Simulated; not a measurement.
**What do other settings change for random rock-salt alloy of LiF and LiH (64 atoms)?**

The cell holds 64 atoms: 32 Li, 24 H and 8 F. Cell: a = 8.138 Å, b = 8.138 Å, c = 8.138 Å, α = 90.0°, β = 90.0°, γ = 90.0°. It derives from LiF (rock-salt) and LiH, repeated 2×2×2. Rock-salt LiF, 2 x 2 x 2 conventional cells, 24 of 32 F sites given to H at random (x = 0.750), lattice by Vegard's rule (a = 4.069 Å); not relaxed, displaced by a Gaussian of 0.02 Å.

Geometry: as in the input.

Reference run: Kohn-Sham DFT, PBE, PAW (set soft_2), plane waves, cutoff 420 eV, Γ point, fixed occupations.

| Item | Value |
| --- | --- |
| r.m.s. force component | 0.07627 eV/Å |
| pressure | -0.4238 GPa |
| gap (highest filled to lowest empty level) | 4.115 eV |
| SCF cycles | 8 |
| time | 2.8 s on 4 threads of Arm Neoverse V2, shared host |

Q: Estimate how much each variant changes the results, and its time and memory.
- k-mesh 2×2×2
- own harder PAW set (1050 eV)
- functional PBE0
- functional r2SCAN (500 eV)
- functional HSE06
- cutoff 250 eV

Differences are against the plane-wave reference (Kohn-Sham DFT, PBE, PAW (set soft_2), plane waves), whose r.m.s. force component is 0.0763 eV/Å. Energies are set beside the reference only for runs with its functional, potentials and electron count. The program adds a Pulay correction for the finite basis to its stress, so pressure follows the cutoff otherwise than in a code without one. Times are for 4 threads of Arm Neoverse V2, shared host. The reference's time includes grids, which some other runs skip.

```tsv
run	Δ force, r.m.s. (meV/Å)	share of r.m.s. force (%)	Δ energy (meV/atom)	Δ pressure (GPa)	Δ gap (eV)	cycles	time	host memory (GiB)
reference	-	-	-	-	-	8	2.8 s	0.57
k-mesh 2×2×2	16.9	22.1	-12.9	-0.506	0.0339	8	17 s	2.1
own harder PAW set (1050 eV)	0.346	0.454	-	-0.0289	-0.0024	12	11 s	1.5
functional PBE0	22.8	29.9	-	-1.06	1.90	13	24 s	1.0
functional r2SCAN (500 eV)	24.8	32.5	-	-0.972	0.661	8	11 s	1.3
functional HSE06	22.0	28.9	-	-1.09	1.14	14	25 s	1.0
cutoff 250 eV	25.7	33.7	360	-0.401	-0.0227	9	1.8 s	0.39
```

Among the changes of functional, dispersion, potentials or spin set against this reference, functional r2SCAN (500 eV) moves the forces most, by 25 meV/Å r.m.s. (33 %). Among numerical settings the force difference runs from 17 meV/Å (k-mesh 2×2×2) to 26 meV/Å (cutoff 250 eV). The tighter setting k-mesh 2×2×2 moves forces by 22 %, so the reference isn't converged in that respect. The gap changes by +1.90 eV with PBE0. 

[Logs are printed without paths, hosts, clocks, repeated set-up lines and the standing remarks that a program may print on its own settings, such as how far it seeks lower states.]

[Hosts, paths, dates, database ids (printed as entryN), source tags and the programs' standing remarks are cut or masked in the printed files.]
